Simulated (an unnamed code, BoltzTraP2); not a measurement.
# SrCaTe2 (invented, CuAu-ordered zincblende type): band edges, effective masses and transport, part 3 of 3

How do electrons and holes move in SrCaTe2 (invented, CuAu-ordered zincblende type)? Find the band edges, their curvature and the transport coefficients against doping.

unnamed code; DFT PBE, scalar-relativistic, plane waves, PAW.

So far, gap on the ground-state mesh (eV): step 2 (a first look on a coarse mesh) 2.58; step 3 (relaxation, k-mesh 4×4×4) 2.76; step 5 (tighter thresholds) 2.76; step 7 (curvature at the band edges) 2.76. Also hole density-of-states mass at 300 K (m_e): step 8 (Boltzmann transport at constant relaxation time) 8.99.

## Step 9: BoltzTraP2

A public code on the same bands checks the own sums.

This step: DFT PBE, scalar-relativistic, plane waves, PAW; rigid bands, constant relaxation time (BoltzTraP2 26.3.1).

The run is started by

```console
$ btp2 -vv -n 2 interpolate -m 5 -e -0.12 -E 0.12 boltztrap.boltztrap
$ btp2 -vv -n 2 integrate interpolation.bt2 300:1000:300
```

Numbers of over 12 decimals in the logs are rounded to 6 here.

Output:

```text
[... loader messages cut ...]
INFO    │ successfully loaded a VASP calculation
INFO    │ Fermi energy: 0.161690
INFO    │ Number of independent second-order linear response tensors: 2
INFO    │ Nvalence (before BANDANA) = 52.0
INFO    │ BANDANA output
INFO    │ 20 0.060178 0.076740 True
INFO    │ 21 0.066689 0.101094 True
INFO    │ 22 0.083934 0.102905 True
INFO    │ 23 0.085946 0.104303 True
INFO    │ 24 0.101085 0.107971 True
INFO    │ 25 0.102704 0.110964 True
INFO    │ 26 0.212416 0.260872 True
INFO    │ 27 0.221039 0.270221 True
INFO    │ 28 0.251467 0.275238 True
INFO    │ 29 0.266250 0.286896 True
INFO    │ 30 0.273861 0.294573 True
INFO    │ 31 0.279418 0.307177 True
INFO    │ Nvalence (after BANDANA chops off low and high lying bands) = 12.0
INFO    │ there are 140 irreducible k points in the input
INFO    │ 700 irreducible k points have been requested
INFO    │ 16 unique rotations
INFO    │ 11200 total k points in the sphere
INFO    │ 870 irreducible k points have been generated
INFO    │ the interpolation took 0.0704 s
INFO    │ about to save the results to <dir>
INFO    │ saving the results took 0.061 s
INFO    │ successfully loaded a BT2 calculation
INFO    │ Fermi energy: 0.161690
INFO    │ sucessfully loaded interpolation.bt2
INFO    │ rebuilding the bands took 0.364 s
INFO    │ computing the DOS took 0.203 s
INFO    │ smoothing the DOS took 0.00101 s
INFO    │ Temperatures: [300. 600. 900.]
INFO    │ Fermi level from DFT: 0.161690
INFO    │ Refined Fermi level: 0.161478
INFO    │ Intrinsic chemical potential for each T: [0.16147756 0.16147756 0.16147756]
INFO    │ Chemical potentials: [0.08656169 0.08703584 0.08750999 0.08798414 0.08845829 0.08893245
INFO    │  ...
INFO    │ computing the FD moments took 0.166 s
INFO    │ trace output file: interpolation.trace
INFO    │ conductivity/seebeck output file: interpolation.condtens
INFO    │ Hall coefficient output file: interpolation.halltens
INFO    │ JSON output file: interpolation.btj
```

Wall time 5 s (2 threads of Intel Xeon Platinum 8488C (Sapphire Rapids), shared host); peak memory 0.94 GiB; 5.5 s of CPU time.

Resolved: 1.6 or more steps of the interpolation mesh to the thermal or Fermi wavevector, and some 400 points in the thermal shell; interpolated between the rows of .condtens and .halltens to the stated doping; y agrees with x. Transport, by row:

```csv
T (K),"doping (cm^-3, + holes)",mu - E_VBM (eV),S x (uV/K),S z (uV/K),sigma/tau x (1/(Ω m s)),sigma/tau z (1/(Ω m s)),kappa_e/tau x (W/(m K s)),kappa_e/tau z (W/(m K s)),"R_H xyz, B along z (cm³/C)",resolved by the mesh
300,-1.00e21,3.119,-67.8,-68.4,2.84e19,3.03e19,2.04e14,2.17e14,-0.00745,yes
300,-3.00e20,3.033,-87.9,-95.5,1.10e19,1.14e19,9.37e13,9.43e13,-0.0241,yes
300,-1.00e20,2.965,-65.5,-76.7,5.64e18,5.30e18,5.06e13,5.08e13,-0.0688,no
300,-3.00e19,2.874,-75.9,-79.2,2.52e18,2.32e18,1.74e13,1.67e13,-0.209,no
300,-1.00e19,2.811,-149.1,-148.5,9.68e17,9.05e17,5.52e12,5.07e12,-0.609,no
300,-1.00e18,2.731,-329.1,-333.6,9.76e16,8.87e16,5.41e11,4.84e11,-6.38,no
300,1.00e18,0.1687,815.1,740.8,1.46e15,5.60e15,7.98e9,2.22e10,-2.94,yes
300,1.00e19,0.1091,617.4,542.7,1.46e16,5.58e16,8.11e10,2.22e11,-0.296,yes
300,3.00e19,0.0806,523.4,448.8,4.38e16,1.66e17,2.42e11,6.62e11,-0.102,yes
300,1.00e20,0.049,421.7,347.3,1.45e17,5.38e17,7.94e11,2.16e12,-0.0337,yes
300,3.00e20,0.0194,332,258.3,4.24e17,1.50e18,2.28e12,6.15e12,-0.014,yes
300,1.00e21,-0.0154,240.2,169.5,1.34e18,4.11e18,6.73e12,1.81e13,-0.00663,yes
600,-1.00e21,3.098,-123.3,-123.6,2.77e19,2.94e19,3.89e14,4.02e14,-0.00753,yes
600,-3.00e20,2.992,-154.8,-162.4,1.04e19,1.07e19,1.88e14,1.87e14,-0.0262,yes
600,-1.00e20,2.909,-166.4,-177.1,4.68e18,4.59e18,9.45e13,9.48e13,-0.0791,yes
600,-3.00e19,2.822,-204.1,-212.5,1.84e18,1.76e18,3.41e13,3.45e13,-0.25,no
600,-1.00e19,2.753,-273.3,-280.4,6.90e17,6.51e17,1.17e13,1.18e13,-0.726,yes
600,-1.00e18,2.626,-459.3,-466.1,7.29e16,6.84e16,1.17e12,1.17e12,-7.16,yes
600,1.00e18,0.4105,914.9,847.9,1.22e15,2.68e15,1.41e10,2.11e10,-2.79,yes
600,1.00e19,0.2914,717,649.8,1.22e16,2.68e16,1.44e11,2.13e11,-0.279,yes
600,3.00e19,0.2345,622.4,555.3,3.67e16,8.02e16,4.33e11,6.40e11,-0.0931,yes
600,1.00e20,0.172,518.9,451.9,1.22e17,2.66e17,1.44e12,2.13e12,-0.0279,yes
600,3.00e20,0.1143,424.9,358.4,3.66e17,7.83e17,4.34e12,6.34e12,-0.00924,yes
600,1.00e21,0.0488,323.2,258.5,1.21e18,2.46e18,1.46e13,2.07e13,-0.00263,yes
900,-1.00e21,3.066,-160.7,-161.3,2.69e19,2.83e19,5.12e14,5.24e14,-0.00753,yes
900,-3.00e20,2.938,-213.9,-219.7,9.60e18,9.88e18,2.32e14,2.31e14,-0.0272,yes
900,-1.00e20,2.835,-261.1,-270,3.80e18,3.81e18,1.05e14,1.05e14,-0.0853,yes
900,-3.00e19,2.732,-332.5,-342.4,1.29e18,1.27e18,3.72e13,3.71e13,-0.287,yes
900,-1.00e19,2.642,-414.7,-424.9,4.52e17,4.43e17,1.31e13,1.31e13,-0.861,yes
900,-1.00e18,2.462,-606.8,-617.1,4.63e16,4.53e16,1.34e12,1.34e12,-8.6,yes
900,1.00e18,0.6638,967,902.2,1.30e15,2.08e15,2.13e10,2.82e10,8.15,yes
900,1.00e19,0.4851,768.7,704,1.30e16,2.08e16,2.14e11,2.84e11,0.816,yes
900,3.00e19,0.3998,674.1,609.4,3.91e16,6.23e16,6.42e11,8.53e11,0.273,yes
900,1.00e20,0.3061,570.4,505.9,1.30e17,2.07e17,2.14e12,2.84e12,0.0824,yes
900,3.00e20,0.22,476.1,411.8,3.91e17,6.16e17,6.43e12,8.52e12,0.028,yes
900,1.00e21,0.1232,373.2,310,1.31e18,2.00e18,2.15e13,2.84e13,0.00903,yes
```

Where its mesh resolves the carriers it lies within 2 µV/K of the own sums, in the mean over directions.

## Step 10: Results

```json
{"gap": "2.761 eV, indirect", "valence-band maximum": "M", "conduction-band minimum": "Γ", "electron masses (mₑ)": "0.295, 0.295, 0.303", "hole masses (mₑ)": "0.722, 8.96, 8.96", "Seebeck coefficient at 300 K, n-type 1e19 cm⁻³ (x, y, z)": "-145, -145, -144 µV/K", "Seebeck coefficient at 300 K, p-type 1e19 cm⁻³ (x, y, z)": "618, 618, 538 µV/K"}
```

In words: SrCaTe2 (invented, CuAu-ordered zincblende type) has an indirect gap of 2.76 eV at this level, from M to Γ, with conductivity masses of 0.30 mₑ (from the curvature) for electrons and 1.9 mₑ for holes. The conduction valley is nearly isotropic. At 1e20 cm⁻³ and 300 K the power factor over τ is larger for holes, by a factor of 1.4; equal relaxation times are assumed, which favours heavy bands. BoltzTraP2 and the finer own interpolation differ by 0 µV/K in the median over 31 shared points, 2 at most. Between 1e17 and 1e18 cm⁻³ the Seebeck coefficient of holes falls by 198 µV/K, the (k/e) ln 10 = 198 µV/K a decade of a non-degenerate gas. At 300 K and 1e18 cm⁻³ the holes give a Lorenz number of 1.50e-8 V²/K², against 1.86e-8 for one parabolic band: bands that are flat along one direction or narrow against kT pull it down (1.49e-8 in two dimensions). Holes this heavy tend to trap themselves as small polarons, for which band transport fails. Semilocal functionals usually give gaps that are too small, and light masses that are too light along with them. Spin–orbit coupling is left out, which can shift and split bands of the heavier elements. The structure was built on a prototype and is not known to exist; its stability against other structures was not tested.

[Launcher and loader lines and one remark on files are left out of these logs.]

[Logs are printed without paths, hosts, clocks, repeated set-up lines and the standing remarks that a program may print on its own settings, such as how far it seeks lower states.]

[Hosts, paths, dates, database ids (printed as entryN), source tags and the programs' standing remarks are cut or masked in the printed files.]
